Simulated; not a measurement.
# CsCl (148 atoms) in the fluid state, part 3 of 3

Aim: follow CsCl (148 atoms) in the fluid state with forces from DFT, and read its local order and motion.

Kohn-Sham DFT, PBE+D3(BJ), PAW (set soft_2), plane waves.

The cell: 74 Cs and 74 Cl. Only the Γ point is sampled, in a cell whose shortest periodic width is 20 Å. Spin–orbit coupling is left out.

So far. Step 3 (Brought to 1030 K): Over the second half of 360 fs the temperature averages 1027 K, falling from about 1063 to 910 K (means over the first and last quarter of that half). From first frame to last Cl has the largest mean square displacement, 1.2 Å² at the end; the farthest move is 2.41 Å. The run spans 0.36 ps, too short for its means to be equilibrium values. Step 4 (Liquid at 1030 K): Over the second half of 1880 fs the temperature averages 984 K with swings of 85 K r.m.s.

**6. Single point at the last frame**

The last frame is solved once more, with the analyses that the dynamics left out.

input.yaml

```yaml
crystal:
  lattice:
    - [19.7822, 0.0, 0.0]
    - [0.0, 19.7822, 0.0]
    - [0.0, 0.0, 19.7822]
  atoms:
    - { symbol: Cs, position: [0.29723, 0.95121, 0.91755] }
    - { symbol: Cs, position: [0.54051, 0.63102, 0.99516] }
    - { symbol: Cs, position: [0.11503, 0.47549, 0.1222] }
    - { symbol: Cs, position: [0.03673, 0.70011, 0.97013] }
    - { symbol: Cs, position: [0.90559, 0.52349, 0.873] }
    - { symbol: Cs, position: [0.56511, 0.0735, 0.27591] }
    - { symbol: Cs, position: [0.97053, 0.74762, 0.17451] }
    - { symbol: Cs, position: [0.49264, 0.91209, 0.05533] }
    - { symbol: Cs, position: [0.50798, 0.48697, 0.43194] }
    - { symbol: Cs, position: [0.9773, 0.48763, 0.33903] }
    - { symbol: Cs, position: [0.29052, 0.174, 0.68346] }
    - { symbol: Cs, position: [0.49694, 0.68948, 0.27265] }
    - { symbol: Cs, position: [0.63805, 0.43018, 0.16568] }
    - { symbol: Cs, position: [0.14759, 0.45857, 0.84332] }
    - { symbol: Cs, position: [0.03952, 0.02583, 0.7353] }
    - { symbol: Cs, position: [0.74051, 0.37374, 0.34615] }
    - { symbol: Cs, position: [0.51665, 0.27556, 0.33716] }
    - { symbol: Cs, position: [0.75472, 0.72105, 0.94008] }
    - { symbol: Cs, position: [0.13327, 0.78311, 0.76711] }
    - { symbol: Cs, position: [0.04842, 0.8588, 0.51489] }
    - { symbol: Cs, position: [0.76163, 0.60216, 0.17804] }
    - { symbol: Cs, position: [0.94344, 0.22928, 0.30103] }
    - { symbol: Cs, position: [0.53413, 0.79963, 0.81001] }
    - { symbol: Cs, position: [0.74488, 0.0826, 0.42773] }
    - { symbol: Cs, position: [0.34242, 0.90156, 0.65793] }
    - { symbol: Cs, position: [0.31336, 0.63583, 0.77122] }
    - { symbol: Cs, position: [0.82981, 0.89629, 0.81044] }
    - { symbol: Cs, position: [0.17158, 0.10747, 0.87783] }
    - { symbol: Cs, position: [0.42406, 0.58925, 0.61753] }
    - { symbol: Cs, position: [0.27601, 0.37199, 0.50859] }
    - { symbol: Cs, position: [0.35469, 0.52287, 0.2001] }
    - { symbol: Cs, position: [0.36011, 0.019, 0.2433] }
    [... 110 atom lines left out ...]
    - { symbol: Cl, position: [0.75158, 0.34844, 0.70219] }
    - { symbol: Cl, position: [0.29891, 0.47172, 0.85642] }
    - { symbol: Cl, position: [0.43295, 0.23597, 0.6519] }
    - { symbol: Cl, position: [0.55526, 0.31269, 0.17374] }
    - { symbol: Cl, position: [0.75042, 0.09415, 0.63741] }
    - { symbol: Cl, position: [0.60142, 0.56108, 0.61185] }
kpoints:
  mp_grid: { grid: [1, 1, 1] }
hamiltonian:
  xc: pbe
  dispersion: d3bj
scf:
  occupations: { method: fermi_dirac, width: 0.089 }
output:
  forces: true
  stress: true
  populations: true
  dos:
    method: { smearing: { sigma: 0.1 } }
    de: 0.1
    projected: { site_lists: { Cl: [Cl], Cs: [Cs] } }
  eigenvalues: true
  write_density: true
  write_potential: true
  volumetric_format: npy
```

The run is started by

```
$ dft run input.yaml --threads 32 --pin off --max-ram 143360MiB --backend cuda --events-out ev --progress --plain --runs-dir out
```

Numbers of over 12 decimals in the logs are rounded to 6 here.

Log:

```text
[...]
GPU FFT provider: cuFFT
GPU libraries: cuBLAS 13.8.1, cuFFT 12.4.0, cuSOLVER 12.3.2
[...]
Crystal: 148 atoms, lattice volume = 7741.476 Å³
Basis set: ecut = 420 eV, 151203 PW (Γ), exchange–correlation on 270×270×270 points (8 copies of the dense FFT grid, shifted against one another)
Bands: 740, of which v1, the nominal top of the filled ones, is band 592 counted from 1 (591 counted from 0)
Symmetry: 1 space group operations
[...]
k-points: 1
[...]
GPU buffer pool allocated for 2460375 grid points (all kernels)
[...]
SCF iter   1: F=—  HF=-499798.486717 eV  |F-HF|=—  |Δ(HF+E_count)|=         —  Δρ=7.67e-4  dr2=2.07e-1  ethr=1.77e-3  ⟨swp⟩=11.0  Hψ=4734  notcnv=0  defer=6
[...]
SCF iter   8: F=-499798.445701 eV  HF=-499798.445701 eV  |F-HF|=4.02e-9  |Δ(HF+E_count)|=   4.95e-8  Δρ=3.68e-7  dr2=1.85e-8  ethr=8.45e-12  ⟨swp⟩=24.0  Hψ=7039  notcnv=0
SCF 1 converged in 8 iterations: F = -499798.445701 eV  dr2 = 1.85e-8
[...]
WARN: The input density's exchange-correlation potential varies sharply where the density is thin. Do not read a vacuum level from v_tot or v_xc, or from such a field of the output density. On a cell that repeats whose density bears no net charge and no dipole along the vacuum's axis use v_es (v_loc + v_h of the components); [...]
SCF converged after 8 iterations
Free energy (F): -499798.445701 eV
[...]
Internal energy: -499798.445697 eV  (E = F + TS)
E sigma→0 (E₀):  -499798.445699 eV
Entropy (-TS):   -0.000004 eV (-0.000 meV/atom)
Fermi energy:    2.651077 eV
[...]
--- Forces (eV/Å), atoms counted from 1 ---
[... 148 lines of forces left out ...]
  max |Σ_I F_I| component: 2.39e-5 eV/Å
--- Stress (GPa, compression-positive) ---
       -0.047838       0.100329      -0.029657
        0.100329      -0.196483       0.005390
       -0.029657       0.005390      -0.452202
  P = ⅓ Tr σ = -0.2322 GPa (-2.322 kbar)
--- Band table (eV) ---
[... left out ...]
--- Löwdin populations: 148 sites ---
  site symbol       q [e]
[... 148 lines, one an atom, left out ...]
  spilling = 0.005285 (of n_electrons = 1184.000000)
```

Run time: 4.5 s. Hardware: 1 × NVIDIA GB200 with 32 threads of Arm Neoverse V2, shared host; peak memory 2 GiB.

That memory is the host's; the program planned up to 17.6 GiB on the GPU.

The program notes that the exchange-correlation potential is rough where the density is thin.

Numbers from this run:

| Property | Result |
| --- | --- |
| free energy | -499798.4457 eV |
| free energy per atom | -3377.0165 eV/atom |
| SCF cycles | 8 |
| pressure | -0.2322 GPa |
| r.m.s. force component | 0.3579 eV/Å |
| longest force | 1.89 eV/Å |
| Fermi energy | 2.651 eV |
| gap (highest filled to lowest empty level) | 2.573 eV |
| spilling of the projection | 0.005285 |

Neighbours are counted within 4.60 Å (Cl-Cs), the cutoffs taken from the dynamics.

Length of the force by element and coordination:

```csv
element,coordination,atoms,mean length of the force (eV/Å),spread,least,most
Cl,all,74,0.531,0.313,0.101,1.89
Cl,3,1,0.875,0,0.875,0.875
Cl,4,14,0.660,0.399,0.188,1.89
Cl,5,30,0.529,0.255,0.156,1.07
Cl,6,26,0.474,0.309,0.101,1.34
Cl,7,3,0.341,0.0963,0.221,0.457
Cs,all,74,0.522,0.340,0.0899,1.59
Cs,3,1,0.607,0,0.607,0.607
Cs,4,15,0.397,0.327,0.109,1.50
Cs,5,30,0.598,0.342,0.116,1.52
Cs,6,23,0.486,0.334,0.0899,1.59
Cs,7,5,0.596,0.279,0.358,1.14
```

Löwdin charges by element and coordination (they lack the spilled electrons, 0.042 e an atom on average):

```csv
element,coordination,atoms,mean charge (e),spread,least,most
Cl,all,74,-0.752,0.0076,-0.769,-0.733
Cl,3,1,-0.760,0,-0.760,-0.760
Cl,4,14,-0.756,0.0066,-0.766,-0.740
Cl,5,30,-0.753,0.0077,-0.769,-0.739
Cl,6,26,-0.748,0.0058,-0.759,-0.733
Cl,7,3,-0.747,0.0041,-0.752,-0.743
Cs,all,74,0.836,0.0101,0.814,0.857
Cs,3,1,0.853,0,0.853,0.853
Cs,4,15,0.846,0.0053,0.838,0.857
Cs,5,30,0.838,0.0079,0.818,0.855
Cs,6,23,0.830,0.0067,0.816,0.840
Cs,7,5,0.821,0.0055,0.814,0.831
```

Density of states as counts of states in windows of 1 eV (from the Fermi level), total and some projections:

```csv
from (eV),to (eV),total,Cl p,Cs p,Cs s,Cl s
-14,-13,41.2,0.0,0.4,1.3,39.3
-13,-11,0.0,0.0,0.0,0.0,0.0
-11,-10,9.7,0.0,9.6,0.1,0.0
-10,-9,191.6,2.2,187.6,0.9,0.7
-9,-8,216.1,4.1,209.7,0.8,1.3
-8,-7,26.5,0.6,25.6,0.1,0.2
-7,-4,0.0,0.0,0.0,0.0,0.0
-4,-3,98.6,92.9,1.6,2.7,0.0
-3,-2,296.7,283.1,4.9,4.8,0.1
-2,-1,48.7,46.9,0.7,0.5,0.0
-1,1,0.0,0.0,0.0,0.0,0.0
1,2,11.0,0.5,0.1,8.3,0.5
2,3,56.4,2.1,0.6,30.5,1.3
```

Between -24 and -14 eV lie 255 more states.

Not all projections were asked for or kept, so they needn't add up to the total.

The levels nearest the highest filled one (over half full), pooled over k-points and spins:

| level less the highest filled one (eV) | occupation |
| --- | --- |
| -0.329 | 2 |
| -0.307 | 2 |
| -0.290 | 2 |
| -0.270 | 2 |
| -0.135 | 2 |
| 0 | 2 |
| 2.57 | 0 |
| 2.86 | 0 |
| 3.05 | 0 |
| 3.12 | 0 |
| 3.21 | 0 |
| 3.28 | 0 |

Mean Löwdin charges: Cl -0.75, Cs +0.84 e (they miss 0.53 % of the electrons, so they add up to more than the cell's charge).

Local excerpt of 11 atoms (numbers count through the whole input) about Cl142, which has 4 bonded neighbours where the commonest count for Cl is 5; x, y, z are measured from there.

| atom | x | y | z | distance (Å) | bonds | Löwdin charge (e) | Fx | Fy | Fz (eV/Å) |
| --- | --- | --- | --- | --- | --- | --- | --- | --- | --- |
| Cl142 | 0.00 | 0.00 | 0.00 | 0.00 | 4 | -0.76 | 0.33 | 0.55 | -0.11 |
| Cs70 | -0.14 | -1.27 | 2.82 | 3.10 | 6 | 0.83 | -0.03 | 0.08 | 0.13 |
| Cs30 | -1.84 | -0.66 | -2.45 | 3.14 | 4 | 0.84 | 0.12 | 0.28 | -0.18 |
| Cl145 | 1.27 | -3.35 | 0.38 | 3.60 | 5 | -0.74 | 0.21 | -0.25 | 0.28 |
| Cs29 | 1.09 | 3.64 | -0.30 | 3.81 | 6 | 0.83 | 0.39 | -0.08 | -0.20 |
| Cs33 | 3.88 | -1.26 | 0.63 | 4.13 | 7 | 0.83 | -0.15 | 0.02 | 0.32 |
| Cl86 | -2.13 | 3.79 | -0.38 | 4.36 | 4 | -0.76 | -0.17 | 0.15 | 0.18 |
| Cl144 | -1.39 | 1.31 | 4.43 | 4.82 | 5 | -0.75 | 0.70 | 0.28 | 0.21 |
| Cs11 | -1.55 | -4.58 | 1.01 | 4.94 | 4 | 0.85 | -0.53 | 0.13 | 0.04 |
| Cl129 | -1.92 | -3.80 | -2.65 | 5.01 | 5 | -0.75 | 0.00 | -0.41 | 0.35 |
| Cs9 | 2.75 | 1.61 | -3.97 | 5.09 | 4 | 0.84 | 0.02 | -0.10 | 0.04 |

The column of bonds counts only the pairs Cl-Cs within 4.60 Å; other neighbours, such as metal atoms beside each other in a compound, aren't counted, and periodic images can show an atom twice.

**7. Functional HSE06+D3(BJ)**

HSE06 mixes in a quarter of exact exchange at short range, which counters self-interaction, at a higher cost. Besides, the parameters of the dispersion term change with the functional.

This step: Kohn-Sham DFT, HSE06+D3(BJ), PAW (set soft_2), plane waves.

input.yaml, the sections that differ from step 6:

```yaml
hamiltonian:
  xc: hse06
  dispersion: d3bj
output:
  forces: true
  stress: true
  populations: intrinsic
  dos:
    method: { smearing: { sigma: 0.15 } }
    de: 0.1
    projected: { site_lists: { Cl: [Cl], Cs: [Cs] } }
  eigenvalues: true
# crystal, kpoints, scf: as in step 6
```

Log:

```text
[...]
Warning: output.stress: scf.exx.energy_threshold = 1e-6 eV is looser than the 1.6e-7 eV advised for a stress under a hybrid functional (1e-8 eV for each atom of the cell: 148, of which 16 are counted). Every SCF of the exchange loop can meet its threshold on dr2 while the loop round them stops early: [...]
[...]
Crystal: 148 atoms, lattice volume = 7741.476 Å³
Basis set: ecut = 420 eV, 151203 PW (Γ), exchange–correlation on 270×270×270 points (8 copies of the dense FFT grid, shifted against one another)
Bands: 740, of which v1, the nominal top of the filled ones, is band 592 counted from 1 (591 counted from 0)
Symmetry: 1 space group operations
[...]
k-points: 1
[...]
SCF iter   1: F=—  HF=-499808.650037 eV  |F-HF|=—  |Δ(HF+E_count)|=         —  Δρ=9.96e-4  dr2=2.47e-1  ethr=1.77e-3  ⟨swp⟩=19.0  Hψ=5129  notcnv=0  reapply=1
[...]
SCF iter   2: F=—  HF=-499808.871151 eV  |F-HF|=—  |Δ(HF+E_count)|=   2.21e-1  Δρ=6.10e-4  dr2=4.72e-2  ethr=2.09e-5  ⟨swp⟩=6.0  Hψ=2957  notcnv=0  defer=41
[...]
SCF iter   4: F=-499808.868607 eV  HF=-499808.868570 eV  |F-HF|=3.74e-5  |Δ(HF+E_count)|=   3.34e-3  Δρ=6.29e-5  dr2=4.97e-4  ethr=4.07e-7  ⟨swp⟩=4.0  Hψ=1816  notcnv=0  defer=13
SCF 1 stopped early in 4 iterations: F = -499808.868607 eV  dr2 = 4.97e-4
[...]
Exchange kernel: α = 0.2500, screened, ω = 0.2079 Å⁻¹, Wigner–Seitz truncation, v(0) = 1045.1349 eV·Å³, q-mesh 1×1×1, nearest image of the exchange supercell L = 19.78 Å, pair-density grid 81×81×81, without the augmentation charges, whose exchange is taken in its separable form (sized by the pseudopotential files, 135×135×135 at the most)
Frozen-core exchange: fock
SCF iter   1: F=—  HF=-500231.391737 eV  |F-HF|=—  |Δ(HF+E_count)|=         —  Δρ=1.99e-3  dr2=4.15e-1  ethr=4.20e-7  ⟨swp⟩=19.0  Hψ=5840  notcnv=0  reapply=1
[...]
SCF iter   2: F=—  HF=-500231.255918 eV  |F-HF|=—  |Δ(HF+E_count)|=   1.36e-1  Δρ=9.88e-4  dr2=6.09e-2  ethr=4.20e-7  ⟨swp⟩=5.0  Hψ=2511  notcnv=0
[...]
SCF iter   6: F=-500231.390768 eV  HF=-500231.390771 eV  |F-HF|=2.95e-6  |Δ(HF+E_count)|=   5.21e-5  Δρ=9.26e-6  dr2=1.39e-5  ethr=1.62e-8  ⟨swp⟩=6.0  Hψ=2062  notcnv=0  defer=22
SCF 2 stopped early in 6 iterations: F = -500231.390768 eV  dr2 = 1.39e-5
  Residual-converged pass: ⟨swp⟩=4.0  Hψ=2347  notcnv=0  max |occ|·‖R‖ = 5.0e-6 eV (tolerance 6.7e-6 eV)  dr2=1.48e-5  dr2_onsite=2.46e-7  max |Δocc| = 2.7e-15
[...]
hybrid outer 1: dexx = +1.659e-1 eV, tail = 1.35e-4 eV
[...]
Frozen-core exchange: fock
SCF iter   1: F=—  HF=-500231.391395 eV  |F-HF|=—  |Δ(HF+E_count)|=         —  Δρ=8.72e-6  dr2=3.21e-6  ethr=5.68e-8  ⟨swp⟩=20.0  Hψ=3427  notcnv=3  reapply=1
[...]
SCF iter   2: F=—  HF=-500231.391398 eV  |F-HF|=—  |Δ(HF+E_count)|=   3.71e-6  Δρ=5.64e-6  dr2=1.05e-6  ethr=2.31e-10  ⟨swp⟩=4.0  Hψ=2385  notcnv=0
[...]
SCF iter   5: F=-500231.391399 eV  HF=-500231.391399 eV  |F-HF|=8.50e-9  |Δ(HF+E_count)|=   1.22e-7  Δρ=3.10e-7  dr2=1.10e-8  ethr=2.72e-11  ⟨swp⟩=7.0  Hψ=1812  notcnv=0  defer=23
SCF 3 converged in 5 iterations: F = -500231.391399 eV  dr2 = 1.10e-8
[...]
hybrid outer 2: dexx = +1.682e-6 eV, tail = 4.34e-8 eV, Δε = 1.58e-3 eV (about 3.01e-5 eV left of the loop's levels), ΔF = 1.09e-3 eV/Å (tail 2.82e-4)
hybrid SCF converged: 2 outer / 11 inner (+4 warm-up), last move |dexx| = 1.68e-6 eV, tail = 4.34e-8 eV
Stability not checked: this state was not tested for a lower state beside it, because the functional holds exact exchange (a hybrid, or Hartree-Fock), whose exchange loop this test does not read (fock_operator; see scf.lower_state_search)
Free energy (F): -500231.391400 eV
Frozen-core exchange: fock
[...]
Internal energy: -500231.391400 eV  (E = F + TS)
E sigma→0 (E₀):  -500231.391400 eV
Entropy (-TS):   -0.000000 eV (-0.000 meV/atom)
Fermi energy:    2.333692 eV
[...]
Σ components = -500231.391400   (vs F -500231.391400, Δ=5.82e-11)
--- Forces (eV/Å), atoms counted from 1 ---
[... 148 lines of forces left out ...]
  max |Σ_I F_I| component: 1.61e-4 eV/Å
--- Stress (GPa, compression-positive) ---
       -0.377339       0.101811      -0.025375
        0.101811      -0.525305       0.003288
       -0.025375       0.003288      -0.781786
  P = ⅓ Tr σ = -0.5615 GPa (-5.615 kbar)
--- Band table (eV) ---
[... left out ...]
--- intrinsic populations: 148 sites ---
  site symbol       q [e]
[... 148 lines, one an atom, left out ...]
  spilling = 0.000000 (of n_electrons = 1184.000000)
```

It took 2.1 min on 1 × NVIDIA GB200 with 32 threads; peak memory 34 GiB; 43 min of CPU time.

That memory is the host's.

The program notes that the exchange threshold is loose for the stress.

Geometry and reference: those of the single point at the last frame.

Forces differ from those of the single point at the last frame by 11 meV/Å r.m.s., 3.2 % of their size; the pressure by -0.33 GPa and the gap by +1.1 eV. It took 2.1 min and 15 cycles; the reference's time can't be set against it, since the two runs asked for unlike analyses.

The run gave:

```
free energy                                      : -500231.3914 eV
free energy per atom                             : -3379.9418 eV/atom
SCF cycles                                       : 15
pressure                                         : -0.5615 GPa
r.m.s. force component                           : 0.3618 eV/Å
longest force                                    : 1.924 eV/Å
Fermi energy                                     : 2.334 eV
gap (highest filled to lowest empty level) : 3.676 eV
```

Length of the force by element and coordination:

```csv
element,coordination,atoms,mean length of the force (eV/Å),spread,least,most
Cl,all,74,0.540,0.315,0.110,1.92
Cl,3,1,0.863,0,0.863,0.863
Cl,4,14,0.672,0.406,0.209,1.92
Cl,5,30,0.538,0.256,0.173,1.09
Cl,6,26,0.480,0.309,0.110,1.35
Cl,7,3,0.348,0.0964,0.228,0.465
Cs,all,74,0.528,0.341,0.0754,1.61
Cs,3,1,0.587,0,0.587,0.587
Cs,4,15,0.397,0.324,0.0928,1.49
Cs,5,30,0.605,0.344,0.114,1.51
Cs,6,23,0.493,0.336,0.0754,1.61
Cs,7,5,0.612,0.280,0.361,1.15
```

Intrinsic-atomic-orbital charges by element and coordination:

```csv
element,coordination,atoms,mean charge (e),spread,least,most
Cl,all,74,-0.853,0.0075,-0.872,-0.836
Cl,3,1,-0.868,0,-0.868,-0.868
Cl,4,14,-0.859,0.0066,-0.872,-0.846
Cl,5,30,-0.854,0.0064,-0.868,-0.841
Cl,6,26,-0.848,0.0056,-0.863,-0.836
Cl,7,3,-0.847,8.0e-4,-0.848,-0.846
Cs,all,74,0.853,0.0112,0.828,0.878
Cs,3,1,0.868,0,0.868,0.868
Cs,4,15,0.863,0.0073,0.852,0.877
Cs,5,30,0.854,0.0099,0.837,0.878
Cs,6,23,0.847,0.0083,0.831,0.859
Cs,7,5,0.837,0.0064,0.828,0.845
```

States in the cell by windows of 1 eV, zero at the Fermi level; some projections on atomic orbitals stand beside the total:

| from (eV) | to (eV) | total | Cl p | Cs p | Cs s | Cl s |
| --- | --- | --- | --- | --- | --- | --- |
| -18 | -17 | 0.6 | 0.0 | 0.0 | 0.0 | 0.6 |
| -17 | -16 | 78.5 | 0.0 | 1.0 | 2.9 | 74.4 |
| -16 | -15 | 67.5 | 0.0 | 0.7 | 2.2 | 64.4 |
| -15 | -14 | 1.4 | 0.0 | 0.0 | 0.0 | 1.3 |
| -14 | -12 | 0.0 | 0.0 | 0.0 | 0.0 | 0.0 |
| -12 | -11 | 4.1 | 0.0 | 4.0 | 0.0 | 0.0 |
| -11 | -10 | 153.5 | 1.9 | 150.3 | 0.7 | 0.5 |
| -10 | -9 | 235.6 | 4.5 | 229.1 | 0.9 | 1.2 |
| -9 | -8 | 50.9 | 1.2 | 49.0 | 0.2 | 0.3 |
| -8 | -5 | 0.0 | 0.0 | 0.0 | 0.0 | 0.0 |
| -5 | -4 | 18.1 | 17.0 | 0.3 | 0.5 | 0.0 |
| -4 | -3 | 280.8 | 267.2 | 4.9 | 5.1 | 0.1 |
| -3 | -2 | 141.7 | 136.1 | 2.5 | 1.4 | 0.1 |
| -2 | -1 | 3.6 | 3.4 | 0.1 | 0.0 | 0.0 |
| -1 | 1 | 0.0 | 0.0 | 0.0 | 0.0 | 0.0 |
| 1 | 2 | 2.2 | 0.0 | 0.0 | 1.8 | 0.1 |
| 2 | 3 | 24.9 | 1.0 | 0.3 | 17.8 | 0.9 |
| 3 | 4 | 95.2 | 2.1 | 0.6 | 36.0 | 1.2 |

Between -26 and -18 eV lie 148 more states.

Not all projections were asked for or kept, so they needn't add up to the total.

The levels nearest the highest filled one (over half full), pooled over k-points and spins:

```csv
level less the highest filled one (eV),occupation
-0.332,2
-0.324,2
-0.301,2
-0.280,2
-0.135,2
0,2
3.68,0
3.95,0
4.15,0
4.22,0
4.32,0
4.39,0
```

**8. Outcome**

| Property | Result |
| --- | --- |
| mean temperature, second half (liquid at 1030 K) | 984.3 K |
| temperature swing, second half (liquid at 1030 K) | 84.83 K |
| mean pressure, second half (liquid at 1030 K) | 0.0174 GPa |
| slope of the conserved energy against time, by least squares (liquid at 1030 K) | 0.0009 meV/atom/ps |
| free energy per atom | -3377.0165 eV/atom |
| pressure | -0.2322 GPa |
| r.m.s. force component | 0.3579 eV/Å |
| gap (highest filled to lowest empty level) | 2.573 eV |
| wall time of the 5 DFT runs | 21 min |

**Reading.** Liquid at 1030 K: by the end of the lags followed (0.94 ps), the least mobile element has a mean square displacement of 3.5 Å². Liquid at 1030 K: the slope of the later half of the mean square displacement gives diffusion coefficients of about 5.1e-5 cm²/s (Cl) and 6.0e-5 cm²/s (Cs); over so short a run these are rough. Liquid at 1030 K: by these cutoffs 41 % of Cl atoms have 5 and 41 % of Cs atoms have 5 bonded neighbours. Between filled and empty levels lie 2.57 eV (at Γ alone); a semilocal functional tends to put such gaps too low. In a disordered cell it changes from sample to sample and from frame to frame. HSE06 at the same geometry puts the gap at 3.68 eV, a change of +1.10 eV.

**Limits.** The pressure of a single frame lacks the kinetic term, about 0.26 GPa here.

[Logs are printed without paths, hosts, clocks, repeated set-up lines and the standing remarks that a program may print on its own settings, such as how far it seeks lower states.]

[Hosts, paths, dates, database ids (printed as entryN), source tags and the programs' standing remarks are cut or masked in the printed files.]
